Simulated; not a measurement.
# λ, α²F and ρ(T) of ZnRe in the Bh ordering, part 2 of 4

How good a conductor is ZnRe in the Bh ordering when only phonons scatter, and how much computing does the answer need?

DFT PBEsol, scalar-relativistic, plane waves, PAW.

So far. Step 2 (Rough relaxation): The largest force is now zero by symmetry and the largest stress component 0.051 GPa. Step 3 (Relaxing cell and atoms): The largest force is now zero by symmetry and the largest stress component 0.023 GPa. The relaxed cell has a = 2.715, c = 4.411 Å (conventional setting).

The structure was built from a prototype and need not be the compound's stable phase.

### 4. Tight relaxation

No force is left; the cell is relaxed once more with another smearing and tight thresholds.

File input.yaml:

```yaml
crystal:
  lattice:
    - [2.7147080759, -2.8364e-06, 0.0]
    - [-1.3573515816, 2.3510075758, 0.0]
    - [0.0, 0.0, 4.4113575663]
  atoms:
    - { symbol: Re, position: [0.3333333333, 0.6666666667, 0.25] }
    - { symbol: Zn, position: [0.6666666667, 0.3333333333, 0.75] }
kpoints:
  mp_grid: { grid: [12, 12, 8] }
hamiltonian:
  xc: pbesol
scf:
  occupations: { method: methfessel_paxton, width: 0.2 }
output:
  forces: true
  stress: true
  eigenvalues: true
  write_density: true
  write_potential: true
  elf: true
  volumetric_format: npy
relax:
  adjacent_minimum: "off"
  f_tol: 0.001
  max_steps: 60
  cell: { stress_tol: 0.01 }
```

The run is started by

```console
$ dft run input.yaml --threads 4 --pin off --max-ram 8192MiB --backend cpu --events-out ev --progress --plain --runs-dir out
```

Numbers of over 12 decimals in the logs are rounded to 6 here.

The program printed:

```text
[the first part of the log is left out]
  E_xc         = -538.208481
  E_vxc        = -358.218321  (∫ρ·V_xc dr)
  E_paw        = -10317.410725  (= ΣΔE_a)
  E_vpaw       = -533.985020  (= ΣTr[D̂ρ^β])
  E_aug_tail   = -0.000417  (compensation charges beyond the density's cutoff)
  E_ewald      = -3154.124442
  E_core_change = 1.030616  (= ΣΔE_core)
  E_smearing   = 0.001839  (= −TS)
  E_closure    = 0.000000  (closes the sum)
  Σ components = -14017.683567   (vs F -14017.683567, Δ=0.00e0)
[...]
--- Stress (GPa, compression-positive) ---
       -0.000937       0.000000       0.000000
        0.000000      -0.000937       0.000000
        0.000000       0.000000       0.000378
  P = ⅓ Tr σ = -0.0005 GPa (-0.005 kbar)
--- Band table (eV; the first three rows and the last of 95) ---
[...]
--- Relaxed structure (3 steps of the walk, 3 accepted, 1 SCFs on fresh bases) ---
[...]
cell:  # Å, volume = 28.1506 Å³
    - [2.714697, -2.8363626243765053e-6, 0.0]
    - [-1.357346, 2.350998, 0.0]
    - [0.0, 0.0, 4.410775]
  atoms:
    - { symbol: Re, position: [0.333333, 0.666667, 0.250000] }
    - { symbol: Zn, position: [0.666667, 0.333333, 0.750000] }
```

It took 6.7 s on 4 threads of Arm Neoverse V1, shared host; peak memory 0.4 GiB; 24 s of CPU time.

Little changed from the start: no atom moved by 0.005 Å and no cell edge by 0.1 %.

Numbers from this step:

- pressure: -4.99e-4 GPa

Electrostatic potential energy in the ac plane at fractional y = 0.333, with atoms of Zn within 0.2 Å of it. With pseudopotentials it is smooth inside the atoms' cores, unlike the true potential.

Values in eV, 22 rows by 14 columns, each cell a mean:
```
 18  19  19  19  18  17  16  13   9   7   7  11  15  17
 17  18  19  19  18  16  10   1  -5  -8  -7  -3   4  13
 14  18  19  18  17  12   0 -10 -15 -18 -17 -14  -7   4
 10  17  18  18  16   6  -7 -16 -23 -25 -25 -21 -13  -3
  7  16  18  17  14   2 -11 -20 -25 -25 -25 -25 -17  -7
  7  16  18  17  14   2 -11 -20 -25 -25 -25 -25 -17  -7
 10  17  18  18  15   6  -7 -16 -23 -24 -24 -21 -13  -3
 14  18  19  18  17  11   0  -9 -15 -18 -18 -14  -7   4
 17  18  19  19  18  16   9   1  -5  -7  -7  -3   4  12
 18  18  19  19  18  17  16  12   8   6   6   9  14  17
 17  17  17  17  17  17  17  17  16  16  16  17  17  17
 16  14  14  14  15  16  17  18  18  19  19  18  18  17
 12   9   8   8  10  13  15  17  19  19  19  18  17  15
  7   2  -2  -1   3   8  13  16  18  19  19  18  15  12
  1  -7 -11 -10  -5   3  10  15  17  19  18  17  14   9
 -3 -12 -17 -16 -10  -1   8  14  17  18  18  16  13   7
 -3 -12 -17 -16 -10  -1   8  14  17  18  18  16  13   7
  1  -7 -12 -11  -6   3  10  15  17  19  18  17  14   9
  7   1  -2  -2   2   8  13  16  18  19  19  18  15  12
 12   9   7   8  10  13  15  17  19  19  19  19  17  15
 15  14  13  14  14  16  17  18  18  19  19  18  18  17
 17  17  17  17  17  17  17  17  17  17  17  17  17  17
```
Columns run along a (2.7 Å; values clipped at the 3rd and 97th percentile), rows up along c (4.4 Å). Atoms in or near the plane, at fractional coordinates: Zn at (0.67, 0.75).

ELF in the ac plane at fractional y = 0.333, with atoms of Zn within 0.2 Å of it. It is the smooth field of the valence electrons, not physical close to the nuclei.

Ten even steps from '_' (0.00) to '@' (0.54):
```
++++++++++++++============++
==++++++++====----::----====
====++++==----::..____..----
----====----::..________..--
----====----::____________::
----====----::____________::
----====----::__________..--
--========----..________::--
==++++++======--::....::--==
++++++++++++======----======
**++++++++**++++++====++++**
++========++**############**
==--------==**##%%%%%%%%##++
----========++**%%%%%%##**==
==++****++==++**##%%%%##++==
**##%%%%##**++**##%%%%##++++
##@@@@@@%%##++**######**++++
**%%@@@@%%**++**########++++
++**####**++++**##%%%%##++++
============++**##%%%%##**==
==--------==++##%%%%%%%%**++
====----==++**##%%%%%%%%##**
++++====++********++++******
```
Columns run along a (2.7 Å), rows up along c (4.4 Å). Atoms in or near the plane, at fractional coordinates: Zn at (0.67, 0.75).

Valence density in the ac plane at fractional y = 0.333, with atoms of Zn within 0.2 Å of it. It is the smooth field of the valence electrons, not physical close to the nuclei.

Ten steps, logarithmic in the rise over the least value, from '_' (0 e/Å³) to '@' (39 e/Å³):
```
________________........____
______________..::::::....__
____________..::--====--::..
__________..::==**####++--..
..________..--++%%@@@@##==::
..________..--++%%@@@@##==::
..________..::++##%%%%**==::
____________..--++**++==::..
____________..::::----::..__
______________..........____
____________________________
____________________________
____________________________
............________________
..::::::::....____________..
::------::::....________....
::--------::....________....
::--------::....________....
::::----::::....________....
....::::......____________..
__........__________________
____________________________
____________________________
```
Columns run along a (2.7 Å), rows up along c (4.4 Å). Atoms in or near the plane, at fractional coordinates: Zn at (0.67, 0.75).

The largest force is now zero by symmetry and the largest stress component 9.4e-4 GPa, small enough for phonons.

### 5. Lattice stability: q 2×2×1, k 6×6×4

Before any scattering is computed, the phonons show whether the structure is a minimum.

File input.yaml:

```yaml
crystal:
  lattice:
    - [2.7146968689, -2.8364e-06, 0.0]
    - [-1.3573459781, 2.3509978702, 0.0]
    - [0.0, 0.0, 4.4107747774]
  atoms:
    - { symbol: Re, position: [0.3333333333, 0.6666666667, 0.25] }
    - { symbol: Zn, position: [0.6666666667, 0.3333333333, 0.75] }
kpoints:
  mp_grid: { grid: [6, 6, 4] }
hamiltonian:
  xc: pbesol
scf:
  occupations: { method: methfessel_paxton, width: 0.2 }
output:
  eigenvalues: true
phonons:
  method: dfpt
  qmesh: [2, 2, 1]
  temperatures: { t_max: 1000, t_step: 50 }
  qpath:
    path:
      - [[0.0, 0.0, 0.0], [0.5, 0.0, 0.0], [0.33333333, 0.33333333, 0.0], [0.0, 0.0, 0.0], [0.0, 0.0, 0.5], [0.5, 0.0, 0.5], [0.33333333, 0.33333333, 0.5], [0.0, 0.0, 0.5]]
      - [[0.5, 0.0, 0.5], [0.5, 0.0, 0.0]]
      - [[0.33333333, 0.33333333, 0.5], [0.33333333, 0.33333333, 0.0]]
    npoints: 10
```

The program printed:

```text
[...]
Crystal: 2 atoms, lattice volume = 28.151 Å³
Basis set: ecut = 420 eV, 549 PW (Γ), exchange–correlation on 40×40×60 points (8 copies of the dense FFT grid, shifted against one another)
Bands: 18, of which v1, the nominal top of the filled ones, is band 14 counted from 1 (13 counted from 0)
Symmetry: 12 space group operations
k-points: 21 of 144 (time reversal used)
[...]
SCF iter   1: F=—  HF=-14017.632215 eV  |F-HF|=—  |Δ(HF+E_count)|=         —  Δρ=7.87e-3  dr2=2.21e-2  ethr=1.77e-3  ⟨swp⟩=4.8  Hψ=1809  notcnv=0
[...]
SCF iter   9: F=-14017.627454 eV  HF=-14017.627454 eV  |F-HF|=7.28e-12  |Δ(HF+E_count)|=    0.00e0  S|Δr|=    0.00e0  Δρ=5.25e-8  dr2=2.82e-13  ethr=1.00e-12  ⟨swp⟩=5.2  Hψ=1628  notcnv=0
SCF 1 converged in 9 iterations: F = -14017.627454 eV  dr2 = 2.82e-13
[...]
phonons: the bands overlap, so this run is a metal and interpolates without the dipole-dipole term. If the crystal is really an insulator or semiconductor, its LO-TO splitting is missing
NSCF: frozen V_eff on 21 k-points
[...]
DFPT response loops at q = (0, 0, 0) (fractional): preconditioner auto → Kerker (q_TF=auto, 2.709 Å⁻¹) (partly filled bands, converged f_vac=0.000); β = 1.00, the filter's whole step (`scf.mixing.beta` (0.50) is not read by the response loops under this deck's `scf.mixing.preconditioner`; to damp them name `kerker` or `kerker_dos`, under which they read `scf.mixing.beta`, and type it under 1.00, their step now; both keys bind the ground state too); Broyden in place of MSR1
[...]
SCF converged after 9 iterations
Stability not checked: this state was not tested for a lower state beside it, because cold or Methfessel-Paxton smearing, or corrected tetrahedra, fill the levels in a way that the test cannot read (fill_not_monotonic; see scf.lower_state_search)
Free energy (F): -14017.627454 eV
[...]
Internal energy: -14017.618837 eV  (E = F + TS)
E sigma→0 (E₀):  -14017.625300 eV
Entropy (-TS):   -0.008617 eV (-4.309 meV/atom)
Fermi energy:    18.333714 eV
[...]
--- Band table (eV; the first three rows and the last of 21) ---
  k-point 0: bands = [... 10 lower, 13.3714, 16.9112, 17.2226, 17.2226, 20.3328, 20.3328, 23.6770, 32.5604]
  k-point 1: bands = [... 10 lower, 12.6454, 15.8334, 17.2723, 17.2723, 20.2961, 20.2961, 25.8798, 32.5389]
  k-point 2: bands = [... 10 lower, 11.4930, 15.2486, 17.3246, 17.3246, 20.2569, 20.2569, 28.2128, 32.4546]
  k-point 20: bands = [... 10 lower, 15.0716, 15.9089, 16.5938, 18.6739, 19.7310, 23.5126, 24.7892, 25.6410]
--- Phonons (Γ-DFPT): 4 representative perturbations + reference (Σ response iterations 12) ---
  ASR residual: 6.462e-5 → 0.000e0 eV/Å²; symmetrization residual: 7.290e-6 eV/Å²
  ASR residual per site (eV/Å²): 6.46e-5 1.17e-5
  Γ frequencies (cm⁻¹): 0.00 0.00 0.00 107.18 107.18 247.66
--- Phonons (arbitrary-q DFPT): 2 irreducible q on the 2×2×1 mesh ---
  q = [0.0000, 0.0000, 0.0000] (star 1, of the zone-centre solve; hermiticity 1.34e-6, symmetrization 1.88e-7): -0.00 -0.00 0.00 107.18 107.18 247.66
  q = [0.0000, -0.5000, 0.0000] (star 3, 6 solved perturbations in 318 linear systems a pass and spin channel, the states on 60 of 144 k-point pairs; hermiticity 2.39e-5, symmetrization 8.28e-6): -39.77 100.76 116.02 168.76 210.66 212.19
  sum rule: each row above includes the acoustic sum rule's correction from the zone centre's row sums; it moved no ω² by more than (0.31 cm⁻¹)²
  mesh force constants: q→R imaginary residual 7.06e-18; ASR residual 6.462e-5 → 0.000e0 eV/Å²; symmetrization residual 7.105e-15 eV/Å²
  interpolated dispersion: 93 rows × 6 modes
  density of states and harmonic sums: on the 26×26×14 q-mesh, interpolated from the force constants of a 2×2×1 supercell (no non-analytic term)
  largest difference from the sums on the solved wave vectors: F 2.92e-1 eV, S 4.05e-4 and C_V 1.13e-4 eV/K
  zero-point energy: 0.049013 eV/cell   skipped modes (ω ≤ 0): 125, of them read as no rigid motion or as one in doubt: 122 (1.883e-1 modes/cell left out, lowest -39.77 cm⁻¹)   left out of the sums: 3.14e-2 of the cell's modes: C_V's classical limit lies that fraction below 3 k_B per atom; for a crystal, a wire or a layer, F and S can be off by more, and a phonons.interpolated_qmesh denser along its periods is the remedy for the sampling
```

Wall time 8.7 s (4 threads); peak memory 0.47 GiB.

In the SCF lines HF is the Harris–Foulkes energy and dr2 the Hartree energy of the density residual, in eV; the loop may stop once dr2 is under the threshold and the program's other checks hold. Hψ counts applications of the Hamiltonian.

This step gave:

```
share of imaginary modes in the plain interpolation between solved wavevectors : 0.0317
highest frequency, solved or plainly interpolated                              : 247.7 cm⁻¹
```

Solved on the 2×2×1 mesh alone; all other wavevectors are interpolated, and an axis with one point has no dispersion of its own. The phonon branches at the labelled points (cm⁻¹):

| point | branch 1 | branch 2 | branch 3 | branch 4 | branch 5 | branch 6 |
| --- | --- | --- | --- | --- | --- | --- |
| Γ | 0 | 0 | 0 | 107 | 107 | 248 |
| halfway | -22 | 69 | 110 | 125 | 163 | 231 |
| M | -40 | 101 | 116 | 169 | 211 | 212 |
| halfway | 64 | 102 | 136 | 160 | 200 | 211 |
| K | 103 | 117 | 132 | 170 | 180 | 209 |
| halfway | 37 | 77 | 109 | 145 | 165 | 227 |
| Γ | 0 | 0 | 0 | 107 | 107 | 248 |
| halfway | 35 | 35 | 81 | 101 | 101 | 234 |
| A | 55 | 55 | 92 | 92 | 126 | 213 |
| halfway | 32 | 103 | 117 | 133 | 156 | 211 |
| L | -30 | 106 | 113 | 180 | 201 | 210 |
| halfway | 71 | 105 | 135 | 167 | 193 | 209 |
| H | 103 | 132 | 132 | 170 | 170 | 209 |
| halfway | 51 | 114 | 114 | 139 | 164 | 211 |
| A | 55 | 55 | 92 | 92 | 126 | 213 |
| jump to L | -30 | 106 | 113 | 180 | 201 | 210 |
| halfway | -36 | 103 | 115 | 174 | 207 | 211 |
| M | -40 | 101 | 116 | 169 | 211 | 212 |
| jump to H | 103 | 132 | 132 | 170 | 170 | 209 |
| halfway | 103 | 124 | 132 | 170 | 176 | 209 |
| K | 103 | 117 | 132 | 170 | 180 | 209 |

The phonon branches as a text plot (rows in cm⁻¹):

```
    242 |****              ******
    230 |    *            *
    218 |     ****     ***       *****               ****   *
    206 |      ********               ***************    ********
    194 |     *    *                     *  **
    182 |    *      ******              * **  * ***      *     **
    170 |       ***  **   *            * *  *  *   *      *******
    158 |     **   **  ***            * *    ** ***
    146 |   **     *      *            *     ** ** **
    134 |  *        ****   *          *     *  *  *  *       ****
    122 | *      **  *  **  *     *****            ******   * ***
    110 |********     *   ****** *  *  ******** ***** *  ***
     98 |      **********       *******       ****   **** *******
     86 |  *  *        * * *                 *        *
     74 |    *     *    * *         *             *
     62 | * *               *   *  *               *   *
     50 |                * *     *****      *       *****
     38 |  *              * ** *      *
     26 |**       *             *      *
     14 |*                 * * *
      2 |*                  ***
    -10 | **                            *
    -22 |   *                            * *
    -34 |    *****                        *              ****
         Γ      M    K        Γ   A       L    H       A|L M|H  K
```

Lowest modes at the softest wavevector of the mesh. Modes at q = (0.000, 0.500, 0.000), with each element's share of the kinetic energy (negative means imaginary):

| mode | frequency (cm⁻¹) | Re % | Zn % |
| --- | --- | --- | --- |
| 1 | -39.8 | 96 | 4 |
| 2 | 100.8 | 97 | 3 |
| 3 | 116.0 | 4 | 96 |
| 4 | 168.8 | 75 | 25 |
| 5 | 210.7 | 25 | 75 |
| 6 | 212.2 | 3 | 97 |

Displacements in mode 1 (-39.8 cm⁻¹), the largest set to 1, in the home cell:
```
Re1 -1.00  0.00  0.00
Zn2 -0.36  0.00  0.00
```

Displacements in mode 4 (168.8 cm⁻¹), the largest set to 1, in the home cell:
```
Re1  0.00 -1.00  0.00
Zn2  0.00  0.96  0.00
```

Among the solved wavevectors the lowest mode, translations apart, is -39.8 cm⁻¹, imaginary.

### 6. Lattice stability: q 3×3×2, k 9×9×6

An imaginary mode on so few k-points may come from the sampling, so the phonons are repeated with another q and k mesh.

Changes to input.yaml since step 5:

```diff
@@ -9,3 +9,3 @@
 kpoints:
-  mp_grid: { grid: [6, 6, 4] }
+  mp_grid: { grid: [9, 9, 6] }
 hamiltonian:
@@ -18,3 +18,3 @@
   method: dfpt
-  qmesh: [2, 2, 1]
+  qmesh: [3, 3, 2]
   temperatures: { t_max: 1000, t_step: 50 }
```

The program printed:

```text
[...]
Crystal: 2 atoms, lattice volume = 28.151 Å³
Basis set: ecut = 420 eV, 549 PW (Γ), exchange–correlation on 40×40×60 points (8 copies of the dense FFT grid, shifted against one another)
Bands: 18, of which v1, the nominal top of the filled ones, is band 14 counted from 1 (13 counted from 0)
Symmetry: 12 space group operations
k-points: 48 of 486 (time reversal used)
[...]
SCF iter   1: F=—  HF=-14017.679110 eV  |F-HF|=—  |Δ(HF+E_count)|=         —  Δρ=1.09e-2  dr2=6.20e-2  ethr=1.77e-3  ⟨swp⟩=4.9  Hψ=4085  notcnv=0
[...]
SCF iter   9: F=-14017.662711 eV  HF=-14017.662711 eV  |F-HF|=3.64e-12  |Δ(HF+E_count)|=    0.00e0  S|Δr|=    0.00e0  Δρ=3.33e-8  dr2=1.64e-13  ethr=1.00e-12  ⟨swp⟩=5.0  Hψ=3612  notcnv=0
SCF 1 converged in 9 iterations: F = -14017.662711 eV  dr2 = 1.64e-13
[...]
SCF converged after 9 iterations
[...]
Free energy (F): -14017.662711 eV
[...]
Internal energy: -14017.663137 eV  (E = F + TS)
E sigma→0 (E₀):  -14017.662818 eV
Entropy (-TS):   0.000426 eV (0.213 meV/atom)
Fermi energy:    18.521548 eV
[...]
--- Band table (eV; the first three rows and the last of 48) ---
  k-point 0: bands = [... 10 lower, 13.3332, 16.9260, 17.1111, 17.1111, 20.2962, 20.2962, 23.6990, 32.4732]
  k-point 1: bands = [... 10 lower, 13.0255, 16.3012, 17.1358, 17.1358, 20.2785, 20.2785, 24.8204, 32.4579]
  k-point 2: bands = [... 10 lower, 12.1026, 15.5022, 17.1871, 17.1871, 20.2412, 20.2412, 26.9836, 32.4383]
  k-point 47: bands = [... 10 lower, 15.0613, 15.8168, 16.4935, 18.6892, 19.8012, 23.5429, 24.8095, 25.5755]
[...]
ASR residual: 1.556e-5 → 0.000e0 eV/Å²; symmetrization residual: 1.037e-5 eV/Å²
  ASR residual per site (eV/Å²): 1.56e-5 1.08e-5
  Γ frequencies (cm⁻¹): 0.00 0.00 0.00 110.02 110.02 249.35
--- Phonons (arbitrary-q DFPT): 6 irreducible q on the 3×3×2 mesh ---
[...]
interpolated dispersion: 93 rows × 6 modes
[...]
zero-point energy: 0.051566 eV/cell   skipped modes (ω ≤ 0): 3   left out of the sums: 4.90e-5 of the cell's modes: C_V's classical limit lies that fraction below 3 k_B per atom; for a crystal, a wire or a layer, F and S can be off by more, and a phonons.interpolated_qmesh denser along its periods is the remedy for the sampling
```

Wall time 81 s (4 threads); peak memory 0.75 GiB; 5.2 min of CPU time.

This step gave:

- zero point energy: 0.05157 eV/cell
- share of imaginary modes in the plain interpolation between solved wavevectors: 0
- highest frequency, solved or plainly interpolated: 249.3 cm⁻¹
- Debye temperature (second moment): 277 K

Solved on the 3×3×2 mesh alone; all other wavevectors are interpolated. Phonon branches along the path, in cm⁻¹:

| point | branch 1 | branch 2 | branch 3 | branch 4 | branch 5 | branch 6 |
| --- | --- | --- | --- | --- | --- | --- |
| Γ | 0 | 0 | 0 | 110 | 110 | 249 |
| halfway | 42 | 81 | 116 | 120 | 153 | 234 |
| M | 53 | 103 | 128 | 153 | 202 | 214 |
| halfway | 68 | 92 | 142 | 155 | 198 | 213 |
| K | 79 | 80 | 144 | 170 | 192 | 212 |
| halfway | 52 | 86 | 121 | 132 | 161 | 230 |
| Γ | 0 | 0 | 0 | 110 | 110 | 249 |
| halfway | 40 | 40 | 93 | 105 | 105 | 240 |
| A | 63 | 63 | 96 | 96 | 141 | 225 |
| halfway | 75 | 98 | 112 | 122 | 183 | 229 |
| L | 91 | 124 | 125 | 128 | 212 | 232 |
| halfway | 105 | 107 | 124 | 150 | 204 | 231 |
| H | 93 | 118 | 124 | 176 | 187 | 229 |
| halfway | 84 | 102 | 114 | 129 | 188 | 230 |
| A | 63 | 63 | 96 | 96 | 141 | 225 |
| jump to L | 91 | 124 | 125 | 128 | 212 | 232 |
| halfway | 73 | 112 | 127 | 145 | 202 | 227 |
| M | 53 | 103 | 128 | 153 | 202 | 214 |
| jump to H | 93 | 118 | 124 | 176 | 187 | 229 |
| halfway | 89 | 102 | 131 | 178 | 186 | 222 |
| K | 79 | 80 | 144 | 170 | 192 | 212 |

The phonon branches as a text plot (rows in cm⁻¹):

```
    244 |****              ******
    234 |    *            *      *    **************     *
    223 |     **         *        ****              ***** ** ***
    213 |       *********                 **             *  *   *
    203 |       ***                     **  **            ***
    192 |      *   *****               *      * ****           **
    182 |     *         *             *        *    *        **
    171 |    *      ***  *                    ***              **
    161 |          *   *  *          *       *   *   *
    151 |      ****     *           *             *   *    **
    140 |   * *    *******        **        *      *   ** *     *
    130 |  * * ****      ***           ******            **** **
    119 | *  **           ***    *    ****** ****** *    *   *
    109 |****               *****    ***    **   *****    **  *
     99 |   * *****              ******     *** ****  ***   *  *
     88 |    *     *   *****            ****   *    *    *   ***
     78 |  *        ****        *    ***            **    *     *
     68 |   *      *    *   *      ***               ****
     57 | **    ***      * *     **                        **
     47 |    ***          * *
     36 | * *              * * **
     26 |* *                **
     16 |**                  * *
      5 |*                    *
         Γ      M    K        Γ   A       L    H       A|L M|H  K
```

Lowest modes at the softest wavevector of the mesh. Modes at q = (0.333, 0.000, 0.000), with each element's share of the kinetic energy:

| mode | frequency (cm⁻¹) | Re % | Zn % |
| --- | --- | --- | --- |
| 1 | 48.8 | 78 | 22 |
| 2 | 94.8 | 86 | 14 |
| 3 | 121.7 | 22 | 78 |
| 4 | 138.1 | 90 | 10 |
| 5 | 178.3 | 10 | 90 |
| 6 | 224.9 | 14 | 86 |

Displacements in mode 1 (48.8 cm⁻¹), the largest set to 1, in the home cell (x, y, z of the real part, then of the imaginary part):
```
Re1 -0.58  1.00  0.00  0.03 -0.05  0.00
Zn2 -0.52  0.90  0.00 -0.03  0.05  0.00
```

Displacements in mode 4 (138.1 cm⁻¹), the largest set to 1, in the home cell (x, y, z of the real part, then of the imaginary part):
```
Re1  1.00  0.58  0.00  0.08  0.05  0.00
Zn2 -0.56 -0.32  0.00  0.14  0.08  0.00
```

Among the solved wavevectors the lowest mode, translations apart, is 48.8 cm⁻¹, so these are real on this k mesh. This mesh lacks the wavevector at which the coarser one was unstable.

(Part 2 of 4 ends here.)

[Logs are printed without paths, hosts, clocks, repeated set-up lines and the standing remarks that a program may print on its own settings, such as how far it seeks lower states.]

[Hosts, paths, dates, database ids (printed as entryN), source tags and the programs' standing remarks are cut or masked in the printed files.]
